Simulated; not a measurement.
**TeMoS (2H monolayer (Janus)): band edges against the vacuum level**

How far do hybrids and GW move each band edge of TeMoS (2H monolayer (Janus)) on an absolute scale?

Method: density functionals and G0W0, plane waves, PAW, Coulomb interaction cut off across the vacuum.

### Step 1. Set-up

The cell holds 3 atoms: 1 Mo, 1 S and 1 Te. Cell: a = 3.367 Å, b = 3.367 Å, c = 30.000 Å, α = 90.0°, β = 90.0°, γ = 120.0°. Vacuum lies along c.

Structure file:

```cif
data_structure
_symmetry_space_group_name_H-M 'P 1'
_symmetry_Int_Tables_number 1
_cell_length_a 3.3672
_cell_length_b 3.3672
_cell_length_c 30.0000
_cell_angle_alpha 90.000
_cell_angle_beta 90.000
_cell_angle_gamma 120.000
_cell_volume 294.57
loop_
_atom_site_label
_atom_site_type_symbol
_atom_site_fract_x
_atom_site_fract_y
_atom_site_fract_z
_atom_site_occupancy
Mo1 Mo 0.33333 0.66667 0.50720 1
S2 S 0.66667 0.33333 0.55625 1
Te3 Te 0.66667 0.33333 0.44375 1
```

The structure was relaxed with PBE. The runs that relaxed it are not among those shown. Spin-orbit coupling is left out unless a step names it. The default PAW set here is soft_2. Its files were made with PBE. The Coulomb interaction is cut off across the vacuum.

### Step 2. PBE, 6×6×1 mesh

Levels along a band path, at the cheap level, show where the edges lie and whether the meshes to come will hold them.

This step: DFT, PBE, plane waves, PAW.

File input.yaml:

```yaml
crystal:
  lattice:
    - [3.3671754282, 0.0, 0.0]
    - [-1.6835877141, 2.9160594598, 0.0]
    - [0.0, 0.0, 30.0]
  atoms:
    - { symbol: Mo, position: [0.3333333333, 0.6666666667, 0.5072013274] }
    - { symbol: S, position: [0.6666666667, 0.3333333333, 0.5562519844] }
    - { symbol: Te, position: [0.6666666667, 0.3333333333, 0.4437480156] }
  periodic: [true, true, false]
kpoints:
  mp_grid: { grid: [6, 6, 1] }
  band_path:
    path:
      - [0, 0, 0]
      - [0.5, 0, 0]
      - [0.3333333333333, 0.3333333333333, 0]
      - [0, 0, 0]
    npoints: 10
hamiltonian:
  xc: pbe
scf:
  occupations: { method: fermi_dirac, width: 0.02 }
  n_extra_bands: 5
output:
  eigenvalues: true
  write_density: true
  write_potential: true
  elf: true
  volumetric_format: npy
```

Started as:

```bash
dft run input.yaml --threads 3 --pin off --max-ram 92160MiB --backend cuda --events-out ev --progress --plain --runs-dir out --devices 1 --max-vram 13GiB
```

Numbers of over 12 decimals in the logs are rounded to 6 here.

The program printed:

```text
scf.n_extra_bands = 5 over 18 filled bands (N_el = 36.0): the run solves 23 bands
GPUs: using 1 of 1 available (devices: 1).
Engine: dft, x86_64-unknown-linux-gnu
Pseudopotentials: kind: paw
Pseudopotential: Mo, paw, valence charge 14, recommended cutoff 420 eV (normal), Mo.paw
Pseudopotential: S, paw, valence charge 6, recommended cutoff 420 eV (normal), S.paw
Pseudopotential: Te, paw, valence charge 16, recommended cutoff 420 eV (normal), Te.paw
Functional definition: PBE
  parameter kappa = 0.804
  parameter beta = 0.066725
  exchange = pbe_x(kappa = kappa, mu = beta*pi^2/3)
  correlation = pbe_c(beta = beta)
device memory: the entry about to start is reckoned to put 3.7 GiB on a device that reports 27.6 GiB free (of which the cap on the GPU budget leaves the run 13.0 GiB)
GPU FFT provider: cuFFT
GPU libraries: cuBLAS 13.8.2, cuFFT 12.4.0, cuSOLVER 12.3.4
Crystal: 3 atoms, lattice volume = 294.567 Å³
Basis set: ecut = 420 eV, 5825 PW (Γ)
Bands: 23, of which v1, the nominal top of the filled ones, is band 18 counted from 1 (17 counted from 0)
Symmetry: 6 space group operations
Space group: P3m1 (ITA 156), of the structure as read, at distance tolerance 6.7e-5 Å
k-points: 7 of 36 (time reversal used)
Non-local potential: Mo, projectors of the file, l = 0: 3, l = 1: 2, l = 2: 2, l = 3: 1
Non-local potential: S, projectors of the file, l = 0: 2, l = 1: 2, l = 2: 2
Non-local potential: Te, projectors of the file, l = 0: 2, l = 1: 2, l = 2: 2, l = 3: 2
PAW form: soft (Blöchl's): semilocal exchange-correlation on the pseudo side does not see the compensation charge
PAW one-centre angular grid: Mo, 590 points (default); XC on 64 Gauss nodes
PAW one-centre angular grid: S, 110 points (default); XC on 64 Gauss nodes
PAW one-centre angular grid: Te, 590 points (default); XC on 64 Gauss nodes
Initial density: superposition of atomic densities (neutral atoms: chi_scale 0, normalization atom), corrected by the library's trained network
Initial wavefunctions: pseudopotential atomic-orbital guess
GPU buffer pool allocated for 124416 grid points (all kernels)
GPU transforms: local potential and band sums: pruned to the plane-wave sphere, on 24×24×216
Functional: x = pbe(κ = 0.804, μ = 0.219515), c = pbe(β = 0.066725)
SCF iter   1: F=—  HF=-12839.562448 eV  |F-HF|=—  |Δ(HF+E_count)|=         —  Δρ=2.62e-3  dr2=2.61e-2  ethr=1.77e-3  ⟨swp⟩=16.1  Hψ=1418  notcnv=0
preconditioner: auto → Resta (q_TF=auto, 1.922 Å⁻¹)  ε∞=2.4  [insulator: Δε(μ)=0.997 eV  Ē_g=7.842 eV  σ=0.020 eV  W_gap=1.00  n_scr=18 (ndim 8)  ℏωp=9.2 eV  f_vac=0.755  D(μ)=0.00/eV (n_scr^D=0)  ε∞_Penn≈2.4  vacuum switching on, ρ_ref=4.5e-3 e/Å³]
SCF iter   2: F=—  HF=-12839.571201 eV  |F-HF|=—  |Δ(HF+E_count)|=   8.75e-3  Δρ=1.80e-3  dr2=6.95e-2  ethr=7.24e-5  ⟨swp⟩=4.3  Hψ=411  notcnv=0  defer=6
SCF iter   3: F=—  HF=-12839.567521 eV  |F-HF|=—  |Δ(HF+E_count)|=   3.68e-3  Δρ=1.13e-3  dr2=9.11e-3  ethr=7.24e-5  ⟨swp⟩=3.6  Hψ=256  notcnv=0  defer=6
SCF iter   4: F=—  HF=-12839.568426 eV  |F-HF|=—  |Δ(HF+E_count)|=   9.05e-4  Δρ=4.21e-4  dr2=1.10e-3  ethr=2.53e-5  ⟨swp⟩=2.3  Hψ=214  notcnv=0  defer=6
SCF iter   5: F=—  HF=-12839.568631 eV  |F-HF|=—  |Δ(HF+E_count)|=   2.05e-4  Δρ=1.85e-4  dr2=1.28e-4  ethr=3.07e-6  ⟨swp⟩=3.1  Hψ=256  notcnv=0  defer=6
SCF iter   6: F=—  HF=-12839.568554 eV  |F-HF|=—  |Δ(HF+E_count)|=   7.67e-5  Δρ=5.01e-5  dr2=6.40e-6  ethr=3.56e-7  ⟨swp⟩=3.7  Hψ=336  notcnv=0  defer=6
SCF iter   7: F=—  HF=-12839.568851 eV  |F-HF|=—  |Δ(HF+E_count)|=   2.97e-4  Δρ=1.15e-5  dr2=3.16e-7  ethr=1.78e-8  ⟨swp⟩=3.6  Hψ=356  notcnv=0  defer=6
SCF iter   8: F=-12839.568852 eV  HF=-12839.568851 eV  |F-HF|=2.35e-7  |Δ(HF+E_count)|=   8.30e-7  Δρ=4.32e-6  dr2=4.87e-8  ethr=2.78e-10  ⟨swp⟩=14.7  Hψ=695  notcnv=0
SCF 1 converged in 8 iterations: F = -12839.568852 eV  dr2 = 4.87e-8
[...]
device memory: the entry about to start is reckoned to put 2.2 GiB on a device that reports 26.0 GiB free (of which the cap on the GPU budget leaves the run 13.0 GiB)
NSCF: frozen V_eff on 31 k-points, pencils in batches of 32, up to order 104
WARN: The output density's exchange-correlation potential varies sharply where the density is thin. Do not read a vacuum level from v_tot or v_xc, or from such a field of the output density. On a cell that repeats whose density bears no net charge and no dipole along the vacuum's axis use v_es (v_loc + v_h of the components); under efield.dipole_correction with no amplitude use v_es + v_field, which holds any externa [...]
SCF converged after 8 iterations
Free energy (F): -12839.568852 eV
Harris-Foulkes:  -12839.568851 eV  (|F-HF|=2.35e-7)
Internal energy: -12839.568852 eV  (E = F + TS)
E sigma→0 (E₀):  -12839.568852 eV
Fermi energy:    -4.619028 eV
--- Per-component energies (eV) ---
  E_band       = -974.186423
  E_kinetic    = 728.695753
  E_local      = -73001.199293  (includes V_loc(G=0)·N_el)
  E_nonlocal   = -138.679098
  E_hartree    = 36193.437296
  E_xc         = -404.999439
  E_vxc        = -420.761292  (∫ρ·V_xc dr)
  E_paw        = -8464.142084  (= ΣΔE_a)
  E_vpaw       = -529.115181  (= ΣTr[D̂ρ^β])
  E_aug_tail   = -0.000132  (compensation charges beyond the density's cutoff)
  E_ewald      = 32247.318145
  E_smearing   = -0.000000  (= −TS)
  E_closure    = -0.000000  (closes the sum)
  Σ components = -12839.568852   (vs F -12839.568852, Δ=0.00e0)
--- Band table (eV; the first three rows and the last of 7) ---
  k-point 0: bands = [... 14 lower, -7.6488, -6.1736, -6.1736, -5.1118, -2.6677 (-2.6677°), -2.6677 (-2.6677°), -1.6363, -1.6363, ... 1 higher]
  k-point 1: bands = [... 14 lower, -7.6481, -6.6582, -6.3892, -5.3687, -3.3032, -2.7959, -2.7011, -1.8571, ... 1 higher]
  k-point 2: bands = [... 14 lower, -8.0101, -7.1366, -6.1221, -6.0631, -3.7975, -3.3845, -2.2432, -1.5469, ... 1 higher]
  k-point 6: bands = [... 14 lower, -8.6000, -8.2791, -7.2278, -5.5128, -4.1123, -3.0355, -2.3794, -1.0898, ... 1 higher]
  ° read free of the cell's end (the report's vacuum.weakly_bound_levels)
```

The job ended after 10 s (1 × NVIDIA H100 80GB HBM3 (shared by 6 runs) with 3 threads of AMD EPYC 7R13 (Zen 3), shared host; peak memory 1 GiB; 11 s of CPU time).

This step gave:

```
filled bands                    : 18
gap                             : 0.9996 eV
valence top at                  : Γ
conduction bottom at            : K
least direct gap                : 1.401 eV
cell height                     : 30.00 Å
thickness between outer atoms   : 3.375 Å
ionisation potential (top face) : 5.848 eV
electron affinity (top face)    : 4.848 eV
```

The gap is indirect, with the least direct gap 0.40 eV higher.

Table of planar mean of the electrostatic potential energy by height above the sheet's middle:

| height above the sheet's middle (Å) | planar mean of the electrostatic potential energy (eV) |
| --- | --- |
| -8 | -0.736 |
| -7 | -0.736 |
| -6 | -0.736 |
| -5 | -0.743 |
| -4 | -0.847 |
| -3 | -2.61 |
| -2 | -7.77 |
| -1 | -10.5 |
| 0 | -20.0 |
| 1 | -12.0 |
| 2 | -9.97 |
| 3 | -0.0197 |
| 4 | 0.702 |
| 5 | 0.734 |
| 6 | 0.736 |
| 7 | 0.736 |
| 8 | 0.736 |

### Step 3. HSE06, 6×6×1 mesh

The screened hybrid is the usual rung above semilocal functionals: a quarter of exact exchange, cut off beyond a few ångström.

This step: DFT, HSE06, plane waves, PAW.

File input.yaml:

```yaml
crystal:
  lattice:
    - [3.3671754282, 0.0, 0.0]
    - [-1.6835877141, 2.9160594598, 0.0]
    - [0.0, 0.0, 30.0]
  atoms:
    - { symbol: Mo, position: [0.3333333333, 0.6666666667, 0.5072013274] }
    - { symbol: S, position: [0.6666666667, 0.3333333333, 0.5562519844] }
    - { symbol: Te, position: [0.6666666667, 0.3333333333, 0.4437480156] }
  periodic: [true, true, false]
kpoints:
  mp_grid: { grid: [6, 6, 1] }
  band_path:
    path: [[0.0, 0.0, 0.0], [0.5, 0.0, 0.0], [0.3333333333, 0.3333333333, 0.0]]
    npoints: 1
hamiltonian:
  xc: hse06
scf:
  occupations: { method: fixed }
  n_extra_bands: 5
  convergence: { dr2_threshold: 1.0e-10 }
output:
  eigenvalues: true
```

The program printed:

```text
[...]
GPUs: using 1 of 1 available (devices: 1).
[...]
davidson cushion auto → on  (no smearing: the cushion is to keep the highest requested band from converging to the state above it; pin scf.eigensolver.cushion to override)
[...]
GPU FFT provider: cuFFT
GPU libraries: cuBLAS 13.8.2, cuFFT 12.4.0, cuSOLVER 12.3.4
Crystal: 3 atoms, lattice volume = 294.567 Å³
Basis set: ecut = 420 eV, 5825 PW (Γ)
Bands: 23, of which v1, the nominal top of the filled ones, is band 18 counted from 1 (17 counted from 0)
Symmetry: 6 space group operations
[...]
k-points: 7 of 36 (time reversal used)
[...]
GPU buffer pool allocated for 124416 grid points (all kernels)
[...]
SCF iter   1: F=—  HF=-12839.563683 eV  |F-HF|=—  |Δ(HF+E_count)|=         —  Δρ=2.78e-3  dr2=3.43e-2  ethr=1.77e-3  ⟨swp⟩=12.9  Hψ=777  notcnv=0
[...]
NSCF: frozen V_eff on 3 k-points
hybrid SCF converged: 2 outer / 17 inner (+6 warm-up), last move |dexx| = 7.15e-7 eV, tail = 1.17e-8 eV
Stability not checked: this state was not tested for a lower state beside it, because the functional holds exact exchange (a hybrid, or Hartree-Fock), whose exchange loop this test does not read (fock_operator; see scf.lower_state_search)
Free energy (F): -12846.438320 eV
Frozen-core exchange: fock
[...]
Internal energy: -12846.438320 eV  (E = F + TS)
E sigma→0 (E₀):  -12846.438320 eV
Fermi energy:    -5.516759 eV
[...]
--- Band table (eV; the first three rows and the last of 7) ---
  k-point 0: bands = [... 14 lower, -8.3694, -6.6918, -6.6918, -5.5168, -2.3809, -2.3809, -1.3472, -1.3472, ... 1 higher]
  k-point 1: bands = [... 14 lower, -8.3938, -7.2335, -6.9445, -5.8317, -3.1361, -2.5058, -2.4612, -1.5396, ... 1 higher]
  k-point 2: bands = [... 14 lower, -8.7908, -7.8052, -6.6670, -6.6045, -3.6682, -3.2314, -1.9047, -1.1456, ... 1 higher]
  k-point 6: bands = [... 14 lower, -9.4852, -9.0950, -7.9502, -5.8941, -4.0573, -2.8294, -2.0769, -0.5925, ... 1 higher]
  the weakly bound empty levels are not read free of the cell's end (exact_exchange)
```

The job ended after 39 s (1 × NVIDIA H100 80GB HBM3 (shared by 6 runs) with 3 threads; peak memory 1.6 GiB; 33 s of CPU time).

This step gave:

| Property | Result |
| --- | --- |
| gap | 1.459 eV |
| valence top at | Γ |
| conduction bottom at | K |
| least direct gap | 1.837 eV |
| cell height | 30.00 Å |
| thickness between outer atoms | 3.375 Å |
| ionisation potential (top face) | 6.315 eV |
| electron affinity (top face) | 4.855 eV |
| exact-exchange fraction | 0.25 |

The gap stands +0.46 eV against PBE.

### Step 4. PBE0, 6×6×1 mesh

PBE0 differs from HSE06 by long-range exchange, so the pair shows what that tail is worth.

This step: DFT, PBE0, plane waves, PAW.

Edit input.yaml of step 3 so:

```diff
@@ -16,3 +16,3 @@
 hamiltonian:
-  xc: hse06
+  xc: pbe0
 scf:
@@ -20,3 +20,2 @@
   n_extra_bands: 5
-  convergence: { dr2_threshold: 1.0e-10 }
 output:
```

The program printed:

```text
[...]
GPUs: using 1 of 1 available (devices: 1).
[...]
GPU FFT provider: cuFFT
GPU libraries: cuBLAS 13.8.2, cuFFT 12.4.0, cuSOLVER 12.3.4
Crystal: 3 atoms, lattice volume = 294.567 Å³
Basis set: ecut = 420 eV, 5825 PW (Γ)
Bands: 23, of which v1, the nominal top of the filled ones, is band 18 counted from 1 (17 counted from 0)
Symmetry: 6 space group operations
[...]
k-points: 7 of 36 (time reversal used)
[...]
k-point 0: bands = [... 14 lower, -8.7679, -7.0518, -7.0518, -5.8694, -2.0288, -2.0288, -1.0735, -0.9741, ... 1 higher]
  k-point 1: bands = [... 14 lower, -8.7913, -7.5933, -7.3114, -6.1891, -2.7945, -2.1519, -2.1054, -1.1704, ... 1 higher]
  k-point 2: bands = [... 14 lower, -9.1787, -8.1845, -7.0255, -6.9786, -3.3188, -2.8901, -1.5386, -0.7707, ... 1 higher]
  k-point 6: bands = [... 14 lower, -9.8838, -9.4871, -8.3310, -6.2346, -3.7373, -2.4811, -1.6980, -0.2066, ... 1 higher]
  the weakly bound empty levels are not read free of the cell's end (exact_exchange)
[key lines of the parts left out:]
Free energy (F): -12845.374385 eV
Fermi energy:    -5.869445 eV
```

It took 35 s on 1 × NVIDIA H100 80GB HBM3 (shared by 6 runs) with 3 threads; peak memory 1.6 GiB.

This step gave:

```
gap                             : 2.132 eV
valence top at                  : Γ
conduction bottom at            : K
least direct gap                : 2.497 eV
ionisation potential (top face) : 6.677 eV
electron affinity (top face)    : 4.544 eV
```

The gap stands +1.13 eV against PBE.

(Continued in part 2 of 2.)

[Paths, hosts, dates, memory and timing lines, banners, echoed tables and standing remarks are left out of the program output.]

[Logs are printed without paths, hosts, clocks, repeated set-up lines and the standing remarks that a program may print on its own settings, such as how far it seeks lower states.]

[Runs of the session that timed out or met a known fault of the program may be left out.]

[Cells called generated may have been cut or substituted from an entry of the Crystallography Open Database or the Materials Project.]

[Hosts, paths, dates, database ids (printed as entryN), source tags and the programs' standing remarks are cut or masked in the printed files.]
